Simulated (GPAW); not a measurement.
Computed results, one entry a study.

### The basis that the transmission of a Si chain with one C atom in line needs

The cell holds 11 atoms: 10 Si and 1 C. Its edges and angles: a = 9.000 Å, b = 9.000 Å, c = 23.163 Å, α = 90.0°, β = 90.0°, γ = 90.0°. Regions: left lead, 5 atoms (5 Si); channel, 1 atom (1 C); right lead, 5 atoms (5 Si). Vacuum lies along a and b. The structure is stacked along c, and the current runs across the ab planes.

```xyz
11
Lattice="9.0000 0.0000 0.0000 0.0000 9.0000 0.0000 0.0000 0.0000 23.1630" Properties=species:S:1:pos:R:3
Si    4.5000    4.5000    1.1000
Si    4.5000    4.5000    3.3000
Si    4.5000    4.5000    5.5000
Si    4.5000    4.5000    7.7000
Si    4.5000    4.5000    9.9000
C     4.5000    4.5000   11.5815
Si    4.5000    4.5000   13.2630
Si    4.5000    4.5000   15.4630
Si    4.5000    4.5000   17.6630
Si    4.5000    4.5000   19.8630
Si    4.5000    4.5000   22.0630
```

| Quantity | Value |
| --- | --- |
| method | GPAW LCAO, PAW setups; Landauer transmission from Green's functions with principal layers (ASE), zero bias (and 1 further level or step) |
| program | GPAW 26.7.0 |
| settings of one run | DZP basis, PBE, grid spacing 0.2 Å, smearing width 0.1 eV, energies (-2, 2, 0.05) eV, broadening 0.0001 eV, 1×1×4 SCF mesh, 17 k-points along the leads, period 6.6 Å, temperature 300 K, bias (0.1, 0.2, 0.5, 1, 1.5, 2) V |
| cost | 6 runs, 2.9 min in all on 1 thread of Arm Neoverse V1, shared host (the runs of this entry) |
| notes | The geometry was built from estimated bond lengths and not relaxed, so the numbers describe this model structure. The currents use the zero-bias T(E) throughout, which holds only while the bias is small against the distance to the nearest feature. |
| conductance | 2.17 G₀ |
| transmission at the Fermi level, mean of the spins | 2.17 |
| thermopower | about 0 (under 1.5 μV/K) |

In the dzp basis the junction conducts 2.17 G₀ at 300 K, with T = 2.17 a spin at the Fermi level; the sz basis reaches that conductance within 10 %. At the Fermi level the three most open eigenchannels pass 0.85, 0.85 and 0.47.

[Logs are printed without paths, hosts, clocks, repeated set-up lines and the standing remarks that a program may print on its own settings, such as how far it seeks lower states.]

[Hosts, paths, dates, database ids (printed as entryN), source tags and the programs' standing remarks are cut or masked in the printed files.]
